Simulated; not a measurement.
# Simulated STM of Nb(110)-(2x2)-Na surface alloy, part 4 of 4

Aim: Tersoff-Hamann images and vacuum spectra of Nb(110)-(2x2)-Na surface alloy.

Plane-wave DFT, PBEsol, built-in PAW (the session's first sound run).

So far, work function, upper face (eV): step 2 (relaxing the slab, PBEsol) 3.21; step 3 (images and spectra, PBEsol) 3.20; step 4 (another functional: hamiltonian.xc = "lda") 3.35; step 5 (another functional: hamiltonian.xc = "r2scan") 3.18.

### Step 7. The same run with other settings

Level of this step: plane-wave DFT, PBEsol, built-in PAW; Tersoff-Hamann images.

Another changed input: it repeats the earlier run that gave the images with scf.mixing.algorithm to msr1, scf.mixing.beta to 0.2 and accuracy to high; its output block differs too.

File input.yaml:

```yaml
crystal:
  lattice:
    - [5.715767665, 0.0, 0.0]
    - [1.9052558883, 5.3888774341, 0.0]
    - [0.0, 0.0, 24.3323571337]
  atoms:
    - { symbol: Nb, position: [0.0, 0.0, 0.3493290828] }
    - { symbol: Nb, position: [0.0, 0.5, 0.3493290828] }
    - { symbol: Nb, position: [0.5, 0.0, 0.3493290828] }
    - { symbol: Nb, position: [0.5, 0.5, 0.3493290828] }
    - { symbol: Nb, position: [0.25, 0.25, 0.4452282333] }
    - { symbol: Nb, position: [0.25, 0.75, 0.4452282333] }
    - { symbol: Nb, position: [0.75, 0.25, 0.4452282333] }
    - { symbol: Nb, position: [0.75, 0.75, 0.4452282333] }
    - { symbol: Nb, position: [0.0029329854, 0.0029329854, 0.5372139798] }
    - { symbol: Nb, position: [-0.0006805325, 0.5006805325, 0.5433845635] }
    - { symbol: Nb, position: [0.5006805325, -0.0006805325, 0.5433845635] }
    - { symbol: Nb, position: [0.4970670146, 0.4970670146, 0.5372139798] }
    - { symbol: Nb, position: [0.25, 0.25, 0.629859262] }
    - { symbol: Nb, position: [0.25, 0.75, 0.6219489546] }
    - { symbol: Nb, position: [0.75, 0.25, 0.6219489546] }
    - { symbol: Na, position: [0.75, 0.75, 0.689129058] }
kpoints:
  mp_grid: { grid: [12, 12, 1] }
hamiltonian:
  xc: pbesol
scf:
  occupations: { method: fermi_dirac, width: 0.05 }
  convergence: { dr2_threshold: 1.0e-09 }
  n_extra_bands: 31
  mixing: { algorithm: msr1, beta: 0.2 }
efield:
  axis: 3
  dipole_correction: true
  ramp_position: 0.97
  ramp_width: 0.06
output:
  band_densities: [{ e_range: [-0.5, 0] }, { e_range: [0, 0.5] }]
  write_potential: true
  write_density: true
  volumetric_format: npy
accuracy: high
```

Started as:

```console
> dft run input.yaml --threads 4 --pin off --max-ram 12288MiB --backend cpu --events-out ev --progress --plain --runs-dir out
```

Numbers of over 12 decimals in the logs are rounded to 6 here.

What it wrote:

```text
[...]
Crystal: 16 atoms, lattice volume = 749.475 Å³
Basis set: ecut = 420 eV, 14665 PW (Γ)
Bands: 133, of which v1, the nominal top of the filled ones, is band 102 counted from 1 (101 counted from 0)
Symmetry: 4 space group operations
[...]
k-points: 43 of 144
[...]
SCF iter   1: F=—  HF=-68898.512333 eV  |F-HF|=—  |Δ(HF+E_count)|=         —  Δρ=9.63e-3  dr2=1.24e1  ethr=1.77e-3  p=0.214 e·Å  D=5.18e-2 V/Å  ΔV_dip=-1.26 eV  dr2_dipole=3.31e-2  V_vac-E_F(+/−)=3.73/4.99 eV  ⟨swp⟩=8.9  Hψ=25676  notcnv=0  defer=333
[...]
SCF iter  11: F=-68898.046264 eV  HF=-68898.046264 eV  |F-HF|=1.16e-10  |Δ(HF+E_count)|=   3.51e-9  Δρ=1.96e-7  dr2=9.90e-10  ethr=1.00e-12  p=0.247 e·Å  D=5.97e-2 V/Å  ΔV_dip=-1.45 eV  dr2_dipole=2.59e-14  V_vac-E_F(+/−)=3.20/4.65 eV  ⟨swp⟩=16.8  Hψ=22306  notcnv=0
SCF 1 converged in 11 iterations: F = -68898.046264 eV  dr2 = 9.90e-10
[...]
SCF converged after 11 iterations
Free energy (F): -68898.046264 eV
[...]
Internal energy: -68897.878085 eV  (E = F + TS)
E sigma→0 (E₀):  -68897.962174 eV
Entropy (-TS):   -0.168178 eV (-10.511 meV/atom)
Fermi energy:    4.216598 eV
Dipole field:    D = 0.059691 V/Å  (p = 0.247233 e·Å, saw-weighted, corrected)
Work function:   Φ+ = 3.1995 eV   Φ− = 4.6519 eV
[...]
--- Band table (eV; the first three rows and the last of 43) ---
  k-point 0: bands = [... 98 lower, 4.3121, 4.3446, 4.4513, 4.5451, 4.8445, 5.1757, 5.4202, 5.5851, ... 27 higher]
  k-point 1: bands = [... 98 lower, 4.2311, 4.2819, 4.4558, 4.4829, 4.7614, 5.1761, 5.3360, 5.5221, ... 27 higher]
  k-point 2: bands = [... 98 lower, 4.1096, 4.1635, 4.3291, 4.4304, 4.6176, 5.0666, 5.1289, 5.2710, ... 27 higher]
  k-point 42: bands = [... 98 lower, 3.9019, 4.2024, 4.2636, 4.3126, 4.3662, 4.3897, 4.3910, 4.3999, ... 27 higher]
--- Band densities, each state counted as filled ---
  window                                       electrons  max residual (eV)  cut levels
  e_range: [-0.5, 0]                           11.958333             4.9e-6           0
  e_range: [0, 0.5]                             7.847222             1.8e-4           0
```

It took 1.8 min on 4 threads of Intel Xeon Platinum 8488C (Sapphire Rapids), shared host; peak memory 5.4 GiB; 7.2 min of CPU time.

This step gave:

| Item | Value |
| --- | --- |
| energy at zero smearing | -68897.9622 eV |
| work function, upper face | 3.199 eV |
| work function, lower face | 4.652 eV |
| dipole along the normal | 0.2472 e·Å |
| decay constant at -0.5 V | 0.9659 Å⁻¹ |
| decay constant at +0.5 V | 0.9153 Å⁻¹ |
| step between the vacuum levels | -1.452 eV |

Tip height over the top atom over a1 and a2. Constant current at the density 3.470e-05 e/Å^3, sample bias -0.5 V.

Ten even steps from '_' (3.44 Å) to '@' (3.58 Å):
```
----::........::::--==++****########****++====
==--::::......::--==++++**####%%%%%%####**++==
++==--::::..::::--==++**####%%%%%%%%%%%%##**++
++==--::::::::::--==++**##%%%%@@@@@@@@%%%%##**
**++==--::::::::--==++**##%%@@@@@@@@@@@@%%##**
**++==--::::::::--==++**##%%@@@@@@@@@@@@%%%%##
**++==--::::::::----==**##%%%%@@@@@@@@@@%%%%##
**++==--::::::::::--==++**##%%%%@@@@@@@@%%%%##
**++==--::::::::::--==++****##%%%%@@@@%%%%####
**++==--::::....::::--==++****##%%%%%%%%####**
++====--::........::----==++****##########****
++==--::::..........::----==++++**********++++
==----::....______....::----======++++++++++==
--::::....__________....::::------==========--
::::....______________....::::::------------::
::....________________......::::::::::::::::::
....__________________......::::::::::::::....
..__________________......::::::::::::::......
..________________....::::::::::::::::::::....
....____________....::::--------------::::::..
::....________....::----==============----::::
::::....____....::::--====++++++++++++====----
--::::........::::--==++++************++++==--
```
Columns: a1 from 0 to 0.978; rows upwards: a2 from 0 to 0.978.

Tip height over the top atom over a1 and a2. Constant current at the density 4.785e-05 e/Å^3, sample bias +0.5 V.

Values in Å, 12 rows by 16 columns, each cell a mean:
```
3.53 3.52 3.50 3.49 3.48 3.48 3.48 3.48 3.49 3.50 3.51 3.53 3.53 3.54 3.54 3.54
3.54 3.53 3.52 3.51 3.50 3.50 3.50 3.50 3.51 3.51 3.52 3.53 3.54 3.54 3.54 3.54
3.53 3.53 3.52 3.52 3.51 3.51 3.52 3.52 3.52 3.53 3.53 3.53 3.54 3.54 3.54 3.54
3.52 3.52 3.51 3.51 3.51 3.52 3.52 3.53 3.54 3.54 3.54 3.54 3.53 3.53 3.53 3.52
3.50 3.50 3.50 3.50 3.50 3.51 3.52 3.53 3.54 3.54 3.54 3.54 3.53 3.52 3.51 3.51
3.48 3.48 3.47 3.47 3.48 3.49 3.51 3.52 3.53 3.54 3.54 3.54 3.53 3.52 3.50 3.49
3.47 3.46 3.45 3.45 3.45 3.47 3.48 3.50 3.52 3.53 3.53 3.53 3.52 3.51 3.49 3.48
3.46 3.44 3.43 3.43 3.43 3.44 3.46 3.48 3.50 3.51 3.52 3.52 3.52 3.51 3.49 3.47
3.46 3.44 3.43 3.42 3.42 3.42 3.44 3.46 3.48 3.50 3.51 3.52 3.51 3.51 3.49 3.48
3.48 3.46 3.44 3.42 3.42 3.42 3.43 3.45 3.47 3.49 3.50 3.51 3.52 3.51 3.50 3.49
3.50 3.48 3.46 3.44 3.44 3.43 3.44 3.45 3.47 3.49 3.50 3.52 3.52 3.52 3.52 3.51
3.52 3.50 3.49 3.47 3.46 3.46 3.46 3.47 3.48 3.49 3.51 3.52 3.53 3.54 3.53 3.53
```
Columns: a1 from 0 to 0.978; rows upwards: a2 from 0 to 0.978.

```csv
quantity,this run,earlier run,difference
"work function, upper face (eV)",3.199,3.200,-4.3e-5
"work function, lower face (eV)",4.652,4.652,-1.8e-5
dipole along the normal (e·Å),0.2472,0.2472,4.7e-6
decay constant at -0.5 V (Å⁻¹),0.9659,0.9658,1.2e-4
"corrugation at -0.5 V, setpoint from 3.5 Å (Å)",0.1414,0.1401,0.0012
decay constant at +0.5 V (Å⁻¹),0.9153,0.9152,1.5e-4
"corrugation at +0.5 V, setpoint from 3.5 Å (Å)",0.1323,0.1323,-1.5e-5
```

Nothing in the table moves by 0.01 in its unit (for the dipole 0.5 % and 5e-5 e·Å).

### Step 8. What came out

| Property | Result |
| --- | --- |
| work function | 3.20 eV |
| filled states, sample bias -0.1 V, setpoint the mean density at 3.5 Å | corrugation 0.33 Å, highest over Na |
| filled states, sample bias -0.5 V, setpoint the mean density at 3.5 Å | corrugation 0.14 Å, highest over Na |
| filled states, sample bias -1 V, setpoint the mean density at 3.5 Å | corrugation 0.11 Å, highest over Na |
| empty states, sample bias +0.1 V, setpoint the mean density at 3.5 Å | corrugation 0.29 Å, highest 1.4 Å off the nearest upper atom (Na) |
| empty states, sample bias +0.5 V, setpoint the mean density at 3.5 Å | corrugation 0.13 Å, highest 1.4 Å off the nearest upper atom (Na) |
| empty states, sample bias +1 V, setpoint the mean density at 3.5 Å | corrugation 0.14 Å, highest over Na |

In words: The bright spots lie over Na in the filled states and over a site between the upper atoms or, by bias and height, over Na in the empty states, with corrugations from 0.11 to 0.33 Å. Between 3 and 5 Å the density falls as exp(−2κz) with κ from 0.86 to 0.98 Å⁻¹, so the current drops by a factor of 5.6 to 7.2 per ångström. Windows of 0.1 eV or less hold few states of the mesh, so their images are sensitive to sampling. The Tersoff-Hamann model takes an s-wave tip and leaves out forces between tip and sample. The in-plane cell was held at the value typed in, not relaxed. Spin-orbit coupling is left out.

[Logs are printed without paths, hosts, clocks, repeated set-up lines and the standing remarks that a program may print on its own settings, such as how far it seeks lower states.]

[Hosts, paths, dates, database ids (printed as entryN), source tags and the programs' standing remarks are cut or masked in the printed files.]
